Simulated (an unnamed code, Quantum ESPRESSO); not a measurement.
# Screening and band shifts of 1T-BiTeBr, 1 layer, part 4 of 6

Wanted: polarisability and gap of 1T-BiTeBr, 1 layer against a perpendicular field.

Quantum ESPRESSO 7.5; plane-wave DFT, PBE, GBRV ultrasoft pseudopotentials; geometry and cross-check by the unnamed code with PAW datasets.

So far. Step 6 (Self-consistent run: field 0.1 V/Å): The dipole goes from 0.0710 to 0.1211 e Å, 0.5009 e Å per V/Å. Step 7 (Electrostatic potential): The slope in the vacuum is 0.100 eV/Å for an applied 0.10 V/Å, as it should be.

## 8. Self-consistent run: field 0.2 V/Å

f2.in

```
&control
  prefix = 'f2'
  outdir = './out'
  pseudo_dir = './pseudo'
  calculation = 'scf'
  tprnfor = .true.
  tefield = .true.
  dipfield = .true.
/
&system
  ibrav = 0
  nat = 3
  ntyp = 3
  ecutwfc = 40
  ecutrho = 200
  occupations = 'smearing'
  smearing = 'fd'
  degauss = 0.004
  edir = 3
  emaxpos = 0.97
  eopreg = 0.04
  eamp = 0.00388938
/
&electrons
  conv_thr = 1e-09
  mixing_beta = 0.4
  electron_maxstep = 120
  mixing_mode = 'plain'
  startingpot = 'file'
/
ATOMIC_SPECIES
  Br  79.9040  br_pbe_v1.4.uspp.F.UPF
  Bi  208.9804  bi_pbe_v1.uspp.F.UPF
  Te  127.6000  te_pbe_v1.uspp.F.UPF
CELL_PARAMETERS angstrom
  4.34695103875185 0.00000000000000 -0.00000000000000
  -2.17347551937593 3.76457002856626 -0.00000000000000
  -0.00000000000000 -0.00000000000000 20.11082310010000
ATOMIC_POSITIONS crystal
  Br  0.666666666667 0.333333333333 0.409324914562
  Bi  0.000000000000 -0.000000000000 0.499624235089
  Te  0.333333333333 0.666666666667 0.586511712049
K_POINTS automatic
  6 6 1 0 0 0
```

The run is started by

```bash
$ cp -r out/f0.save out/f2.save
$ OMP_NUM_THREADS=1 mpirun -n 4 pw.x -nk 2 -in f2.in > f2.out
```

What it wrote:

```text
[banner, memory and clock lines left out]
Program PWSCF v.7.5 starts
[...]
number of electrons       =        28.00
     number of Kohn-Sham states=           18
     kinetic-energy cutoff     =      40.0000  Ry
     charge density cutoff     =     200.0000  Ry
[...]
number of k points=    20  Fermi-Dirac smearing, width (Ry)=  0.0040
[...]
Dense  grid:   106101 G-vectors     FFT dimensions: (  40,  40, 180)
[...]
The initial density is read from file :
[...]
negative rho (up, down):  4.623E-02 0.000E+00
[...]
Starting wfcs are   17 randomized atomic wfcs +    1 random wfcs
[...]
negative rho (up, down):  4.642E-02 0.000E+00
[...]
estimated scf accuracy    <       0.06258255 Ry
[...]
negative rho (up, down):  4.631E-02 0.000E+00
[...]
estimated scf accuracy    <       0.67007441 Ry
[...]
negative rho (up, down):  4.628E-02 0.000E+00
[...]
estimated scf accuracy    <       0.00072705 Ry
[...]
negative rho (up, down):  4.626E-02 0.000E+00
[...]
estimated scf accuracy    <       0.00013554 Ry
[...]
negative rho (up, down):  4.626E-02 0.000E+00
[...]
estimated scf accuracy    <       0.00001334 Ry
[...]
negative rho (up, down):  4.625E-02 0.000E+00
[...]
estimated scf accuracy    <       0.00000145 Ry
[...]
negative rho (up, down):  4.625E-02 0.000E+00
[...]
estimated scf accuracy    <       0.00000016 Ry
[...]
negative rho (up, down):  4.625E-02 0.000E+00
[...]
estimated scf accuracy    <       0.00000002 Ry
[...]
negative rho (up, down):  4.625E-02 0.000E+00
[...]
estimated scf accuracy    <          6.8E-09 Ry
[...]
negative rho (up, down):  4.625E-02 0.000E+00
[...]
estimated scf accuracy    <          1.4E-09 Ry
[...]
negative rho (up, down):  4.625E-02 0.000E+00
[...]
Computed dipole along edir(3) :
        Dipole                0.3234 Ry au,          0.8219 Debye
        Dipole field          0.0018 Ry au,
        E field amplitude [Ha a.u.]:  3.8894E-03
        Potential amp.        0.1503 Ry
        Total length         36.4838 bohr
[...]
the Fermi energy is    -1.7406 ev
!    total energy              =    -258.73002444 Ry
     estimated scf accuracy    <          1.2E-10 Ry
     smearing contrib. (-TS)   =      -0.00000001 Ry
     internal energy E=F+TS    =    -258.73002444 Ry
[...]
one-electron contribution =    -697.14388864 Ry
     hartree contribution      =     354.10227202 Ry
     xc contribution           =    -105.11645917 Ry
     ewald contribution        =     189.42997506 Ry
     electric field correction =      -0.00192371 Ry
     convergence has been achieved in  11 iterations
     negative rho (up, down):  4.625E-02 0.000E+00
[...]
Total force =     0.002650     Total SCF correction =     0.000060
[...]
```

Numbers from this step:

* free energy: -3520.2013 eV
* Fermi energy: -1.741 eV
* dipole along the normal: 0.1711 e·Å
* valence top, on the run's zero: -2.612 eV
* conduction bottom, on the run's zero: -0.9823 eV
* gap by band count: 1.629 eV

The dipole goes from 0.0710 to 0.1711 e Å, 0.5006 e Å per V/Å.

## 9. Electrostatic potential

f2.pot.in

```
&inputpp
  prefix = 'f2'
  outdir = './out'
  filplot = 'f2.pot.dat'
  plot_num = 11
/
```

The run is started by

```bash
$ OMP_NUM_THREADS=1 mpirun -n 4 pp.x -in f2.pot.in > f2.pot.out
```

Read from the output:

| Property | Result |
| --- | --- |
| slope of the potential above | 0.2000 eV/Å |
| upper vacuum line continued to the top atoms, over the valence top | 5.583 eV |
| slope of the potential below | 0.2000 eV/Å |
| lower vacuum line continued to the bottom atoms, over the valence top | 6.763 eV |

The slope in the vacuum is 0.200 eV/Å for an applied 0.20 V/Å, as it should be.

## 10. Bands along a path: field 0.2 V/Å

f2.bands.in

```
&control
  prefix = 'f2.bands'
  outdir = './out'
  pseudo_dir = './pseudo'
  calculation = 'bands'
  tefield = .true.
  dipfield = .true.
/
&system
  ibrav = 0
  nat = 3
  ntyp = 3
  ecutwfc = 40
  ecutrho = 200
  occupations = 'smearing'
  smearing = 'fd'
  degauss = 0.004
  edir = 3
  emaxpos = 0.97
  eopreg = 0.04
  eamp = 0.00388938
  nbnd = 20
/
&electrons
  conv_thr = 1e-07
  mixing_beta = 0.4
  electron_maxstep = 120
  mixing_mode = 'local-TF'
/
ATOMIC_SPECIES
  Br  79.9040  br_pbe_v1.4.uspp.F.UPF
  Bi  208.9804  bi_pbe_v1.uspp.F.UPF
  Te  127.6000  te_pbe_v1.uspp.F.UPF
CELL_PARAMETERS angstrom
  4.34695103875185 0.00000000000000 -0.00000000000000
  -2.17347551937593 3.76457002856626 -0.00000000000000
  -0.00000000000000 -0.00000000000000 20.11082310010000
ATOMIC_POSITIONS crystal
  Br  0.666666666667 0.333333333333 0.409324914562
  Bi  0.000000000000 -0.000000000000 0.499624235089
  Te  0.333333333333 0.666666666667 0.586511712049
K_POINTS crystal_b
4
  0.0000000000 0.0000000000 0.0000000000 14
  0.5000000000 0.0000000000 0.0000000000 14
  0.3333333333 0.3333333333 0.0000000000 14
  0.0000000000 0.0000000000 0.0000000000 1
```

The run is started by

```bash
$ cp -r out/f2.save out/f2.bands.save
$ cp out/f2.xml out/f2.bands.xml
$ OMP_NUM_THREADS=1 mpirun -n 4 pw.x -nk 4 -in f2.bands.in > f2.bands.out
```

What it wrote:

```text
[banner, memory and clock lines left out]
Program PWSCF v.7.5 starts
[citation notice left out]

[...]
bravais-lattice index     =            0
     lattice parameter (alat)  =       8.2145  a.u.
     unit-cell volume          =    2220.8876 (a.u.)^3
     number of atoms/cell      =            3
     number of atomic types    =            3
     number of electrons       =        28.00
     number of Kohn-Sham states=           20
     kinetic-energy cutoff     =      40.0000  Ry
     charge density cutoff     =     200.0000  Ry
     Exchange-correlation= SLA  PW   PBE  PBE
                           (   1   4   3   4   0   0   0)

[...]
PseudoPot. # 1 for Br read from file:
     ./pseudo/br_pbe_v1.4.uspp.F.UPF
     Pseudo is Ultrasoft + core correction, Zval =  7.0
     Generated by new atomic code, or converted to UPF format
     Using radial grid of  879 points,  6 beta functions with:
                l(1) =   0
                l(2) =   0
                l(3) =   1
                l(4) =   1
                l(5) =   2
                l(6) =   2
     Q(r) pseudized with  8 coefficients,  rinner =    1.100   1.100   1.100
                                                       1.100   1.100

     PseudoPot. # 2 for Bi read from file:
     ./pseudo/bi_pbe_v1.uspp.F.UPF
     Pseudo is Ultrasoft + core correction, Zval = 15.0
     Generated by new atomic code, or converted to UPF format
     Using radial grid of  899 points,  6 beta functions with:
                l(1) =   0
                l(2) =   0
                l(3) =   1
                l(4) =   1
                l(5) =   2
                l(6) =   2
     Q(r) pseudized with  6 coefficients,  rinner =    1.000   1.000   1.000
                                                       1.000   1.000

     PseudoPot. # 3 for Te read from file:
     ./pseudo/te_pbe_v1.uspp.F.UPF
     Pseudo is Ultrasoft + core correction, Zval =  6.0
     Generated by new atomic code, or converted to UPF format
     Using radial grid of  891 points,  5 beta functions with:
                l(1) =   0
                l(2) =   0
                l(3) =   1
                l(4) =   1
                l(5) =   2
     Q(r) pseudized with  6 coefficients,  rinner =    1.800   1.800   1.800
                                                       1.800   1.800

     atomic species   valence    mass     pseudopotential
     Br                7.00    79.90400     Br( 1.00)
     Bi               15.00   208.98040     Bi( 1.00)
     Te                6.00   127.60000     Te( 1.00)

     No symmetry found

[...]
number of k points=    43  Fermi-Dirac smearing, width (Ry)=  0.0040
[...]
Dense  grid:   106101 G-vectors     FFT dimensions: (  40,  40, 180)

     Smooth grid:    76113 G-vectors     FFT dimensions: (  36,  36, 160)

     Check: negative core charge=   -0.000003

     The potential is recalculated from file :
     ./out/f2.bands.save/charge-density

     negative rho (up, down):  4.625E-02 0.000E+00

     Adding external electric field

     Computed dipole along edir(3) :
        Dipole                0.3234 Ry au,          0.8219 Debye
        Dipole field          0.0018 Ry au,

        E field amplitude [Ha a.u.]:  3.8894E-03
        Potential amp.        0.1503 Ry
        Total length         36.4838 bohr

     Starting wfcs are   17 randomized atomic wfcs +    3 random wfcs

     Band Structure Calculation
     Davidson diagonalization with overlap

     ethr =  3.57E-10,  avg # of iterations = 61.3

     End of band structure calculation

          k = 0.0000 0.0000 0.0000 (  9527 PWs)   bands (ev):

   -24.9098 -24.9098 -24.9056 -24.8991 -24.8991 -16.5794 -14.0514 -10.5002
    -4.2149  -4.0886  -4.0886  -2.9138  -2.7966  -2.7966  -0.9823   0.0188
     0.0188   2.7488   3.1374   3.4827

          k = 0.0357 0.0206 0.0000 (  9491 PWs)   bands (ev):

   -24.9098 -24.9095 -24.9055 -24.8992 -24.8991 -16.5754 -14.0434 -10.5085
    -4.2514  -4.1012  -4.1004  -2.9998  -2.8067  -2.7560  -0.9013   0.0072
     0.0401   2.7675   3.1501   3.5069

[...]
```

Numbers from this step:

- valence top, on the run's zero: -2.583 eV
- gap by band count: 1.600 eV

Band numbers count within the set of bands kept for display. Electronic bands along the path, in eV, zero at the highest filled level of the SCF mesh; v1 is the highest filled band, c1 the lowest empty one:

```
  point     v4     v3     v2     v1    c1    c2    c3    c4
      Γ  -1.48  -0.30  -0.18  -0.18  1.63  2.63  2.63  5.36
halfway  -1.93  -1.02  -0.49  -0.19  2.31  3.26  3.57  5.95
      M  -2.31  -1.09  -0.71  -0.70  2.59  3.57  3.72  5.53
halfway  -2.46  -1.13  -0.88  -0.43  3.21  3.33  3.87  6.00
      K  -2.88  -1.20  -0.84  -0.39  3.07  3.85  4.02  7.18
halfway  -1.85  -1.03  -0.79  -0.06  2.81  3.07  3.67  6.08
      Γ  -1.48  -0.30  -0.18  -0.18  1.63  2.63  2.63  5.36
```

Upper empty bands that drop with the field can be states of the vacuum, held by the sawtooth; they depend on the cell's width.

Along this path the valence top lies between K and Γ and the conduction bottom at Γ.

## 11. Self-consistent run: field 0.3 V/Å

f3.in is the input of step 8 with these lines changed:

```diff
@@ -1,3 +1,3 @@
 &control
-  prefix = 'f2'
+  prefix = 'f3'
   outdir = './out'
@@ -21,3 +21,3 @@
   eopreg = 0.04
-  eamp = 0.00388938
+  eamp = 0.00583407
 /
```

The run is started by

```bash
$ cp -r out/f0.save out/f3.save
$ OMP_NUM_THREADS=1 mpirun -n 4 pw.x -nk 2 -in f3.in > f3.out
```

What it wrote:

```text
[banner, memory and clock lines left out]
Program PWSCF v.7.5 starts
[...]
number of electrons       =        28.00
     number of Kohn-Sham states=           18
     kinetic-energy cutoff     =      40.0000  Ry
     charge density cutoff     =     200.0000  Ry
[...]
number of k points=    20  Fermi-Dirac smearing, width (Ry)=  0.0040
[...]
Dense  grid:   106101 G-vectors     FFT dimensions: (  40,  40, 180)
[...]
The initial density is read from file :
[...]
negative rho (up, down):  4.623E-02 0.000E+00
[...]
Starting wfcs are   17 randomized atomic wfcs +    1 random wfcs
[...]
negative rho (up, down):  4.653E-02 0.000E+00
[...]
estimated scf accuracy    <       0.14051147 Ry
[...]
negative rho (up, down):  4.641E-02 0.000E+00
[...]
estimated scf accuracy    <       1.54989711 Ry
[...]
negative rho (up, down):  4.635E-02 0.000E+00
[...]
estimated scf accuracy    <       0.00395499 Ry
[...]
negative rho (up, down):  4.630E-02 0.000E+00
[...]
estimated scf accuracy    <       0.00084351 Ry
[...]
negative rho (up, down):  4.628E-02 0.000E+00
[...]
estimated scf accuracy    <       0.00008411 Ry
[...]
negative rho (up, down):  4.627E-02 0.000E+00
[...]
estimated scf accuracy    <       0.00001546 Ry
[...]
negative rho (up, down):  4.626E-02 0.000E+00
[...]
estimated scf accuracy    <       0.00000060 Ry
[...]
negative rho (up, down):  4.626E-02 0.000E+00
[...]
estimated scf accuracy    <       0.00000021 Ry
[...]
negative rho (up, down):  4.626E-02 0.000E+00
[...]
estimated scf accuracy    <       0.00000010 Ry
[...]
negative rho (up, down):  4.626E-02 0.000E+00
[...]
estimated scf accuracy    <          3.4E-09 Ry
[...]
negative rho (up, down):  4.626E-02 0.000E+00
[...]
Computed dipole along edir(3) :
        Dipole                0.4177 Ry au,          1.0618 Debye
        Dipole field          0.0024 Ry au,
        E field amplitude [Ha a.u.]:  5.8341E-03
        Potential amp.        0.2532 Ry
        Total length         36.4838 bohr
[...]
the Fermi energy is    -1.7136 ev
!    total energy              =    -258.73146604 Ry
     estimated scf accuracy    <          6.8E-10 Ry
     smearing contrib. (-TS)   =      -0.00000001 Ry
     internal energy E=F+TS    =    -258.73146604 Ry
[...]
one-electron contribution =    -697.17893153 Ry
     hartree contribution      =     354.13850908 Ry
     xc contribution           =    -105.11713179 Ry
     ewald contribution        =     189.42997506 Ry
     electric field correction =      -0.00388686 Ry
     convergence has been achieved in  11 iterations
     negative rho (up, down):  4.626E-02 0.000E+00
[...]
Total force =     0.004119     Total SCF correction =     0.000136
[...]
```

Read from the output:

| Item | Value |
| --- | --- |
| free energy | -3520.2209 eV |
| Fermi energy | -1.714 eV |
| dipole along the normal | 0.2211 e·Å |
| valence top, on the run's zero | -2.582 eV |
| conduction bottom, on the run's zero | -0.9579 eV |
| gap by band count | 1.624 eV |

The dipole goes from 0.0710 to 0.2211 e Å, 0.5002 e Å per V/Å.

## 12. Potential by pp.x

f3.pot.in

```
&inputpp
  prefix = 'f3'
  outdir = './out'
  filplot = 'f3.pot.dat'
  plot_num = 11
/
```

The run is started by

```bash
$ OMP_NUM_THREADS=1 mpirun -n 4 pp.x -in f3.pot.in > f3.pot.out
```

Numbers from this step:

| Item | Value |
| --- | --- |
| slope of the potential above | 0.3000 eV/Å |
| upper vacuum line continued to the top atoms, over the valence top | 5.462 eV |
| slope of the potential below | 0.3000 eV/Å |
| lower vacuum line continued to the bottom atoms, over the valence top | 6.837 eV |

The slope in the vacuum is 0.300 eV/Å for an applied 0.30 V/Å, as it should be.

Each curve counts from the valence top of its own run.

The runs together. Potential energy against z:

```
z (Å)  potential at 0 V/Å (eV)  potential at 0.1 V/Å (eV)  potential at 0.2 V/Å (eV)  potential at 0.3 V/Å (eV)
    0                     6.42                       6.03                       5.65                       5.26
    1                     6.62                       5.97                       5.32                       4.67
    2                     6.62                       6.07                       5.52                       4.97
    3                     6.62                       6.17                       5.72                       5.27
    4                     6.62                       6.27                       5.92                       5.57
    5                     6.61                       6.36                       6.11                       5.87
    6                     6.59                       6.43                       6.28                       6.13
    7                     5.91                       5.84                       5.77                       5.71
    8                     6.03                       6.01                       5.99                       5.97
    9                   0.0101                    -2.4e-4                    -0.0106                    -0.0213
   10                    -10.8                      -10.8                      -10.8                      -10.8
   11                   0.0755                     0.0746                     0.0737                     0.0727
   12                     15.2                       15.2                       15.2                       15.2
   13                     4.29                       4.32                       4.35                       4.37
   14                     5.74                       5.84                       5.94                       6.04
   15                     5.82                       6.02                       6.22                       6.42
   16                     5.83                       6.13                       6.42                       6.72
   17                     5.83                       6.23                       6.62                       7.02
   18                     5.83                       6.33                       6.82                       7.32
   19                     5.83                       6.43                       7.02                       7.62
```

(Continued in part 5 of 6.)

[Logs are printed without paths, hosts, clocks, repeated set-up lines and the standing remarks that a program may print on its own settings, such as how far it seeks lower states.]

[Hosts, paths, dates, database ids (printed as entryN), source tags and the programs' standing remarks are cut or masked in the printed files.]

[Maps of the electrostatic potential energy from the unnamed code leave out the sawtooth potential of an applied field or a dipole correction, so their vacuum need not be flat; planar profiles and work functions include it.]
